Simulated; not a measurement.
# Stack of 1T-SiS2 under 2H-MoSe2, shifted by two thirds of the diagonal in a perpendicular field, part 2 of 3

What dipole does a perpendicular field induce in the stack of 1T-SiS2 under 2H-MoSe2, shifted by two thirds of the diagonal, and does the gap follow? A positive field points along +c.

Plane-wave DFT, PBE-D3(BJ), built-in PAW (the session's first sound run).

So far. Step 2 (Relaxing the slab): The lattice constant a goes from 3.310 to 3.277 Å.

**3. Atoms held, field 0**

A sawtooth potential applies the field, turning back in the middle of the vacuum. With the dipole correction the typed value is the field outside the slab. The induced dipole is small, so the SCF threshold is tight.

The cell differs from the one that the last finished run ended in (c 40.540 → 27.144 Å).

input.yaml

```yaml
crystal:
  lattice:
    - [3.2769012178, 0.0, 0.0]
    - [-1.6384506089, 2.8378797003, 0.0]
    - [0.0, 0.0, 27.1436075069]
  atoms:
    - { symbol: S, position: [0.6666666667, 0.3333333333, 0.3315697811] }
    - { symbol: Si, position: [0.0, 0.0, 0.380266092] }
    - { symbol: S, position: [0.3333333333, 0.6666666667, 0.4289479461] }
    - { symbol: Se, position: [0.0, 0.0, 0.5449620068] }
    - { symbol: Mo, position: [0.6666666667, 0.3333333333, 0.6066393046] }
    - { symbol: Se, position: [0.0, 0.0, 0.6684302189] }
kpoints:
  mp_grid: { grid: [18, 18, 1] }
  band_path:
    path: [[0, 0, 0], [0.5, 0, 0], [0.33333333, 0.33333333, 0], [0, 0, 0]]
    npoints: 16
hamiltonian:
  xc: pbe
  dispersion: d3bj
scf:
  occupations: { method: fermi_dirac, width: 0.02585 }
  convergence: { dr2_threshold: 1.0e-10 }
efield:
  axis: 3
  dipole_correction: true
  ramp_position: 0.97
  ramp_width: 0.06
  amplitude: 0
output:
  dos: { projected: true, e_range: [-6, 5] }
  bader: true
  write_potential: true
  write_density: true
  volumetric_format: npy
  elf: true
```

The run is started by

```bash
> dft run input.yaml --threads 4 --pin off --max-ram 6144MiB --backend cpu --events-out ev --progress --plain --runs-dir out
```

Numbers of over 12 decimals in the logs are rounded to 6 here.

The program printed:

```text
[...]
Crystal: 6 atoms, lattice volume = 252.421 Å³
Basis set: ecut = 420 eV, 5023 PW (Γ)
Bands: 38, of which v1, the nominal top of the filled ones, is band 31 counted from 1 (30 counted from 0)
Symmetry: 6 space group operations
[...]
k-points: 37 of 324 (time reversal used)
[...]
SCF iter   1: F=—  HF=-18339.856878 eV  |F-HF|=—  |Δ(HF+E_count)|=         —  Δρ=2.99e-3  dr2=1.04e-1  ethr=1.77e-3  p=0.026 e·Å  D=1.84e-2 V/Å  ΔV_dip=-0.50 eV  dr2_dipole=1.57e-2  V_vac-E_F(+/−)=4.74/5.23 eV  ⟨swp⟩=11.0  Hψ=7617  notcnv=0  defer=1
efield: sawtooth ramp at fractional position 0.9700 (set: `efield.ramp_position`, or a place that a band, a saddle search or an elastic batch's reference lends), width 0.0600; the density the first Hamiltonian is built on has a dipole p = 0.026 e·Å; the dipole correction subtracts the counter field D = 1.84e-2 V/Å, which shifts the + side's vacuum level by -0.50 eV against the − side's; the planar-averaged density in the ramp window peaks in size at 2.1e-5 e/Å³
[...]
SCF iter   2: F=—  HF=-18339.856803 eV  |F-HF|=—  |Δ(HF+E_count)|=   7.49e-5  Δρ=2.53e-3  dr2=9.36e-2  ethr=1.68e-4  p=-0.009 e·Å  D=-6.53e-3 V/Å  ΔV_dip=0.18 eV  dr2_dipole=1.08e-2  V_vac-E_F(+/−)=5.29/5.11 eV  ⟨swp⟩=3.0  Hψ=2256  notcnv=0  defer=94
[...]
SCF iter  13: F=-18339.849290 eV  HF=-18339.849290 eV  |F-HF|=3.64e-11  |Δ(HF+E_count)|=  2.18e-11  Δρ=6.79e-8  dr2=2.14e-11  ethr=1.00e-12  p=-0.005 e·Å  D=-3.88e-3 V/Å  ΔV_dip=0.11 eV  dr2_dipole=5.54e-12  V_vac-E_F(+/−)=5.21/5.10 eV  ⟨swp⟩=9.6  Hψ=4364  notcnv=0
SCF 1 converged in 13 iterations: F = -18339.849290 eV  dr2 = 2.14e-11
[...]
NSCF: frozen V_eff on 49 k-points
efield: sawtooth ramp at fractional position 0.9700 (kept from the solve that this one continues, or follows in the run), width 0.0600; the density the first Hamiltonian is built on has a dipole p = -0.005 e·Å; the dipole correction subtracts the counter field D = -3.88e-3 V/Å, which shifts the + side's vacuum level by +0.11 eV against the − side's; the planar-averaged density in the ramp window peaks in size at 1.4e-5 e/Å³
WARN: The output density's exchange-correlation potential varies sharply where the density is thin. Do not read a vacuum level from v_tot or v_xc, or from such a field of the output density. On a cell that repeats whose density bears no net charge and no dipole along the vacuum's axis use v_es (v_loc + v_h of the components); under efield.dipole_correction with no amplitude use v_es + v_field, which holds any externa [...]
SCF converged after 13 iterations
Free energy (F): -18339.849290 eV
[...]
Internal energy: -18339.849000 eV  (E = F + TS)
E sigma→0 (E₀):  -18339.849145 eV
Entropy (-TS):   -0.000290 eV (-0.048 meV/atom)
Fermi energy:    1.709772 eV
Dipole field:    D = -0.003882 V/Å  (p = -0.005415 e·Å, saw-weighted, corrected)
Work function:   Φ+ = 5.2092 eV   Φ− = 5.1039 eV
Levels:          The Fermi level and band energies are counted from a zero that moves with the ramp; work functions are not
[...]
--- Band table (eV; the first three rows and the last of 37) ---
  k-point 0: bands = [... 27 lower, 0.0759, 0.5423, 0.5423, 1.3865, 4.4834, 4.5682, 4.5682, 4.7939, ... 3 higher]
  k-point 1: bands = [... 27 lower, 0.2445, 0.4686, 0.6504, 1.3773, 4.4204, 4.5441, 4.6350, 4.6842, ... 3 higher]
  k-point 2: bands = [... 27 lower, 0.2677, 0.3746, 0.7511, 1.3211, 4.1334, 4.1654, 4.5411, 4.5677, ... 3 higher]
  k-point 36: bands = [... 27 lower, -0.7444, -0.6970, -0.5979, 1.6483, 3.2095, 3.5134, 4.1764, 4.8036, ... 3 higher]
--- Bader charges: 6 sites ---
  site symbol  charge [e]  shift [e]
     0      S     -1.1944     0.0115
     1     Si      2.3877     0.0230
     2      S     -1.1952     0.0115
     3     Se     -0.4828     0.0005
     4     Mo      0.9698     0.0011
     5     Se     -0.4851     0.0005
  estimated error of the sums over rays = 8.2e-4 e
```

The job ended after 46 s (4 threads of Arm Neoverse N1, shared host; peak memory 0.79 GiB).

Reading the cycles: dr2 is the Hartree energy of the density residual (eV), the measure of convergence; HF is the Harris–Foulkes estimate of the energy, which meets the free energy F at convergence.

This step gave:

```yaml
energy_at_zero_smearing: -18339.8491 eV
dipole_along_the_normal: -0.005415 e·Å
gap_along_the_path: 0.1286 eV
smallest_direct_gap_along_the_path: 0.7151 eV
step_between_the_vacuum_levels: 0.1054 eV
ionisation_energy_upper_face: 5.271 eV
electron_affinity_upper_face: 5.142 eV
ionisation_energy_lower_face: 5.165 eV
gap_the_smaller_of_path_and_mesh: 0.1286 eV
```

Running mean over a fixed 2.7 Å (it still follows the layers) of the planar mean; the ramp of the sawtooth is left out. Table of electron's electrostatic potential energy less the Fermi level by z:

z (Å), electron's electrostatic potential energy less the Fermi level (eV) and a bar from the least value:
```
        4       5.10 ##############################
        5       5.10 ##############################
        6       5.07 ##############################
        7       4.34 ############################
        8      -0.03 ###################
        9      -5.46 ########
       10      -9.21 
       11      -8.59 ##
       12      -3.38 ############
       13       0.20 ####################
       14      -0.37 ###################
       15      -5.39 ########
       16      -9.44 
       17      -9.40 
       18      -4.87 #########
       19       0.16 ####################
       20       3.81 ###########################
       21       5.13 ##############################
       22       5.21 ##############################
       23       5.21 ##############################
       24       5.21 ##############################
```

The density of states has structure finer than the step of the table below, so its rows give means over 0.25 eV, whole bins alone (the curve runs from -6 to 2.05 eV). Peaks (eV: height): -3.880: 11.5, -2.830: 7.07, -2.530: 6.67, -2.310: 8.64, -1.890: 8.69, -1.700: 9.35, 1.910: 14.8.

Density of states against energy, zero at the Fermi level of the run, which the smearing sets inside the gap; means over each step:

energy (eV), density of states (states/eV a cell) and a bar:
```
    -5.75        1.9 ########
    -5.50        2.3 ##########
    -5.25        4.1 ##################
    -5.00        4.7 #####################
    -4.75        3.9 #################
    -4.50        2.9 #############
    -4.25        2.8 ############
    -4.00        5.0 ######################
    -3.75        5.8 ##########################
    -3.50        2.2 #########
    -3.25        4.2 ###################
    -3.00        4.5 ####################
    -2.75        4.9 ######################
    -2.50        4.6 #####################
    -2.25        5.9 ###########################
    -2.00        6.6 ##############################
    -1.75        6.6 ##############################
    -1.50        3.8 #################
    -1.25        2.6 ###########
    -1.00        2.9 #############
    -0.75        3.2 ##############
    -0.50        2.8 ############
    -0.25        1.3 #####
     0.00        0.1 
     0.25        0.4 #
     0.50        0.5 #
     0.75        0.5 ##
     1.00        0.6 ##
     1.25        0.7 ###
     1.50        2.1 #########
     1.75        5.1 #######################
```

Projected DOS per atom over height of the atomic layer and energy from the Fermi level. Layers: S Si S Se Mo Se from below.

Ten even steps from '0' (0.00 states/eV) to '9' (2.62 states/eV), each cell a mean:
```
121192
010031
010000
000000
000000
000000
000140
000261
000233
101222
404455
606232
504222
303343
101333
101322
313434
212101
211223
111444
111211
101000
```
Columns: height of the atomic layer (Å) from 9 to 18.1 (not evenly spaced); rows upwards: energy from the Fermi level (eV) from -5.96 to 2.05.

Electronic bands along the path, in eV, zero at the Fermi level of the run, which the smearing sets inside the gap:

```csv
point,band 28,band 29,band 30,band 31,band 32,band 33,band 34,band 35
Γ,-1.63,-1.17,-1.17,-0.32,2.77,2.86,2.86,3.08
halfway,-1.52,-1.40,-1.36,-0.89,1.53,1.78,2.22,2.54
M,-1.95,-1.91,-0.81,-0.67,0.07,1.91,2.30,3.30
halfway,-2.38,-2.34,-1.93,-0.30,1.40,1.86,2.59,2.98
K,-2.45,-2.41,-2.31,-0.06,1.50,1.80,2.47,3.09
halfway,-1.94,-1.76,-1.05,-0.80,1.57,2.16,2.31,2.40
Γ,-1.63,-1.17,-1.17,-0.32,2.77,2.86,2.86,3.08
```

Electrostatic potential energy in the ca plane at fractional y = 1.000, with atoms of Si and Se within 0.2 Å of it. With pseudopotentials it is smooth inside the atoms' cores, unlike the true potential.

Ten even steps from '0' (-27 eV) to '9' (7 eV), each cell a mean:
```
99999999998610002789999844652588843553589999
99999999998751015789999863324788863223799999
99999999988776567788999987567766777567999999
99999999976778887678999999888754578889999999
99999999876678887667999999988643578999999999
99999999987777777778999998778765678778999999
99999999998764346889999974335777775335899999
99999999998730004789999843432688852443699999
99999999998610001789999834662588833664489999
```
Columns run along c (16.0 Å, from fractional 0.19 to 0.78 of the cell; values clipped at the 3rd and 97th percentile), rows up along a (3.3 Å). Atoms in or near the plane, at fractional coordinates: Si at (0.38, 0.00), Se at (0.54, 0.00), Se at (0.67, 0.00).

ELF in the ca plane at fractional y = 1.000, with atoms of Si and Se within 0.2 Å of it. It is the smooth field of the valence electrons, not physical close to the nuclei.

Ten even steps from '0' (0.00) to '9' (0.89), each cell a mean:
```
00000000001442224310004997347632476348998531
00000001124675367542102799778632378789986410
00000013567775467776410367776322247777753100
00000136788864247888620023443123223433210000
00000146888863247888730011222123212221000000
00000125678875357887510245664222235665431000
00000002345776467654201688887521368888875210
00000000012564246421003898667632477569997520
00000000001332323310005997226632475238998631
```
Columns run along c (16.0 Å, from fractional 0.19 to 0.78 of the cell), rows up along a (3.3 Å). Atoms in or near the plane, at fractional coordinates: Si at (0.38, 0.00), Se at (0.54, 0.00), Se at (0.67, 0.00).

Valence density in the ca plane at fractional y = 1.000, with atoms of Si and Se within 0.2 Å of it. It is the smooth field of the valence electrons, not physical close to the nuclei.

Ten steps, logarithmic in the rise over the least value, from '0' (0 e/Å³) to '9' (33 e/Å³), each cell a mean:
```
00000000000111011100000136874211125885210000
00000000001111111100000013442111123442100000
00000000011111111111000011221111111221000000
00000000011111111111000000111122111100000000
00000000011111111211000000011122111000000000
00000000011111111111000001111111111111000000
00000000001111111110000012322111112332100000
00000000000111111100000125763211124664200000
00000000000110001100000137984211126996210000
```
Columns run along c (16.0 Å, from fractional 0.19 to 0.78 of the cell), rows up along a (3.3 Å). Atoms in or near the plane, at fractional coordinates: Si at (0.38, 0.00), Se at (0.54, 0.00), Se at (0.67, 0.00).

The gap is 0.13 eV, with the valence edge 5.27 eV and the conduction edge 5.14 eV under the upper vacuum level.

**4. Single point, field 0.03 V/Å**

input.yaml: that of step 3 with these lines changed.

```diff
@@ -28,6 +28,4 @@
   ramp_width: 0.06
-  amplitude: 0
+  amplitude: 0.03
 output:
-  dos: { projected: true, e_range: [-6, 5] }
-  bader: true
   write_potential: true
@@ -35,2 +33 @@
   volumetric_format: npy
-  elf: true
```

The program printed:

```text
[...]
Crystal: 6 atoms, lattice volume = 252.421 Å³
Basis set: ecut = 420 eV, 5023 PW (Γ)
Bands: 38, of which v1, the nominal top of the filled ones, is band 31 counted from 1 (30 counted from 0)
Symmetry: 6 space group operations
[...]
k-points: 37 of 324 (time reversal used)
[...]
k-point 0: bands = [... 27 lower, 0.0834, 0.5531, 0.5531, 1.3965, 4.4729, 4.5790, 4.5790, 4.8050, ... 3 higher]
  k-point 1: bands = [... 27 lower, 0.2354, 0.4793, 0.6615, 1.3872, 4.4302, 4.5494, 4.6457, 4.6812, ... 3 higher]
  k-point 2: bands = [... 27 lower, 0.2780, 0.3660, 0.7627, 1.3309, 4.1460, 4.1747, 4.5519, 4.5591, ... 3 higher]
  k-point 36: bands = [... 27 lower, -0.7518, -0.7080, -0.5864, 1.6589, 3.2202, 3.5048, 4.1874, 4.8137, ... 3 higher]
[key lines of the parts left out:]
SCF converged after 16 iterations
Free energy (F): -18339.849372 eV
Fermi energy:    1.710542 eV
Dipole field:    D = 0.007837 V/Å  (p = 0.010932 e·Å, saw-weighted, corrected)
```

Elapsed: 33 s, on 4 threads; peak memory 0.77 GiB.

The dipole is 0.0109 e·Å, 0.0163 e·Å from its value without field, and the gap 0.109 eV.

**5. Atoms held, field -0.03 V/Å**

input.yaml: that of step 4 with these lines changed.

```diff
@@ -28,3 +28,3 @@
   ramp_width: 0.06
-  amplitude: 0.03
+  amplitude: -0.03
 output:
```

The program printed:

```text
[...]
Crystal: 6 atoms, lattice volume = 252.421 Å³
Basis set: ecut = 420 eV, 5023 PW (Γ)
Bands: 38, of which v1, the nominal top of the filled ones, is band 31 counted from 1 (30 counted from 0)
Symmetry: 6 space group operations
[...]
k-points: 37 of 324 (time reversal used)
[...]
k-point 0: bands = [... 27 lower, 0.0680, 0.5303, 0.5303, 1.3756, 4.4949, 4.5561, 4.5561, 4.7817, ... 3 higher]
  k-point 1: bands = [... 27 lower, 0.2547, 0.4567, 0.6382, 1.3665, 4.4093, 4.5370, 4.6230, 4.6889, ... 3 higher]
  k-point 2: bands = [... 27 lower, 0.2561, 0.3845, 0.7385, 1.3104, 4.1193, 4.1552, 4.5290, 4.5774, ... 3 higher]
  k-point 36: bands = [... 27 lower, -0.7360, -0.6850, -0.6105, 1.6365, 3.1976, 3.5229, 4.1642, 4.7924, ... 3 higher]
[key lines of the parts left out:]
SCF converged after 15 iterations
Free energy (F): -18339.849696 eV
Fermi energy:    1.708912 eV
Dipole field:    D = -0.015513 V/Å  (p = -0.021640 e·Å, saw-weighted, corrected)
```

The job ended after 32 s (4 threads; peak memory 0.77 GiB).

The dipole is -0.0216 e·Å, -0.0162 e·Å from its value without field, and the gap 0.150 eV.

**6. Atoms held, field 0.15 V/Å**

input.yaml: that of step 5 with these lines changed.

```diff
@@ -28,3 +28,3 @@
   ramp_width: 0.06
-  amplitude: -0.03
+  amplitude: 0.15
 output:
```

The program printed:

```text
[...]
Crystal: 6 atoms, lattice volume = 252.421 Å³
Basis set: ecut = 420 eV, 5023 PW (Γ)
Bands: 38, of which v1, the nominal top of the filled ones, is band 31 counted from 1 (30 counted from 0)
Symmetry: 6 space group operations
[...]
k-points: 37 of 324 (time reversal used)
[...]
k-point 0: bands = [... 27 lower, 0.1094, 0.5864, 0.5864, 1.4284, 4.4382, 4.6127, 4.6127, 4.8397, ... 3 higher]
  k-point 1: bands = [... 27 lower, 0.2080, 0.5126, 0.6965, 1.4187, 4.4573, 4.5582, 4.6786, 4.6816, ... 3 higher]
  k-point 2: bands = [... 27 lower, 0.3061, 0.3438, 0.7999, 1.3618, 4.1847, 4.2049, 4.5334, 4.5857, ... 3 higher]
  k-point 36: bands = [... 27 lower, -0.7746, -0.7432, -0.5495, 1.6911, 3.2529, 3.4775, 4.2225, 4.8452, ... 3 higher]
[key lines of the parts left out:]
SCF converged after 15 iterations
Free energy (F): -18339.854653 eV
Fermi energy:    1.712931 eV
Dipole field:    D = 0.055422 V/Å  (p = 0.077312 e·Å, saw-weighted, corrected)
```

Run time: 33 s. Hardware: 4 threads; peak memory 0.77 GiB.

The dipole is 0.0773 e·Å, 0.0827 e·Å from its value without field, and the gap 0.049 eV.

**7. Atoms held, field 0.25 V/Å**

input.yaml: that of step 6 with these lines changed.

```diff
@@ -28,3 +28,3 @@
   ramp_width: 0.06
-  amplitude: 0.15
+  amplitude: 0.25
 output:
```

The program printed:

```text
[...]
Crystal: 6 atoms, lattice volume = 252.421 Å³
Basis set: ecut = 420 eV, 5023 PW (Γ)
Bands: 38, of which v1, the nominal top of the filled ones, is band 31 counted from 1 (30 counted from 0)
Symmetry: 6 space group operations
[...]
k-points: 37 of 324 (time reversal used)
[...]
k-point 0: bands = [... 27 lower, 0.1276, 0.6066, 0.6066, 1.4488, 4.4130, 4.6333, 4.6333, 4.8614, ... 3 higher]
  k-point 1: bands = [... 27 lower, 0.1914, 0.5328, 0.7185, 1.4388, 4.4686, 4.5585, 4.6896, 4.6985, ... 3 higher]
  k-point 2: bands = [... 27 lower, 0.3094, 0.3440, 0.8239, 1.3814, 4.2053, 4.2269, 4.5180, 4.6063, ... 3 higher]
  k-point 36: bands = [... 27 lower, -0.7887, -0.7666, -0.5255, 1.7103, 3.2725, 3.4597, 4.2448, 4.8645, ... 3 higher]
[key lines of the parts left out:]
SCF converged after 17 iterations
Free energy (F): -18339.865183 eV
Fermi energy:    1.714393 eV
Dipole field:    D = 0.095600 V/Å  (p = 0.133359 e·Å, saw-weighted, corrected)
```

Elapsed: 34 s, on 4 threads; peak memory 0.78 GiB.

The dipole is 0.133 e·Å, 0.139 e·Å from its value without field.

**8. Single point, field -0.25 V/Å**

input.yaml: that of step 7 with these lines changed.

```diff
@@ -28,4 +28,6 @@
   ramp_width: 0.06
-  amplitude: 0.25
+  amplitude: -0.25
 output:
+  dos: { projected: true, e_range: [-6, 5] }
+  bader: true
   write_potential: true
@@ -33 +35,2 @@
   volumetric_format: npy
+  elf: true
```

The program printed:

```text
[...]
Crystal: 6 atoms, lattice volume = 252.421 Å³
Basis set: ecut = 420 eV, 5023 PW (Γ)
Bands: 38, of which v1, the nominal top of the filled ones, is band 31 counted from 1 (30 counted from 0)
Symmetry: 6 space group operations
[...]
k-points: 37 of 324 (time reversal used)
[...]
k-point 36: bands = [... 27 lower, -0.7255, -0.6566, -0.5745, 1.5244, 3.0849, 3.6085, 4.0516, 4.6886, ... 3 higher]
--- Bader charges: 6 sites ---
  site symbol  charge [e]  shift [e]
     0      S     -1.1850     0.0115
     1     Si      2.3886     0.0230
     2      S     -1.2001     0.0115
     3     Se     -0.4755     0.0005
     4     Mo      0.9695     0.0011
     5     Se     -0.4976     0.0005
  estimated error of the sums over rays = 8.8e-4 e
[key lines of the parts left out:]
SCF converged after 16 iterations
Free energy (F): -18339.867322 eV
Fermi energy:    1.700210 eV
Dipole field:    D = -0.099036 V/Å  (p = -0.138152 e·Å, saw-weighted, corrected)
```

The job ended after 51 s (4 threads; peak memory 0.78 GiB).

The dipole is -0.138 e·Å, -0.133 e·Å from its value without field, and the gap 0.357 eV.

(Continued in part 3 of 3.)

[Logs are printed without paths, hosts, clocks, repeated set-up lines and the standing remarks that a program may print on its own settings, such as how far it seeks lower states.]

[Hosts, paths, dates, database ids (printed as entryN), source tags and the programs' standing remarks are cut or masked in the printed files.]

[Maps of the electrostatic potential energy from the program leave out the sawtooth potential of an applied field or a dipole correction, so their vacuum need not be flat; planar profiles and work functions include it.]
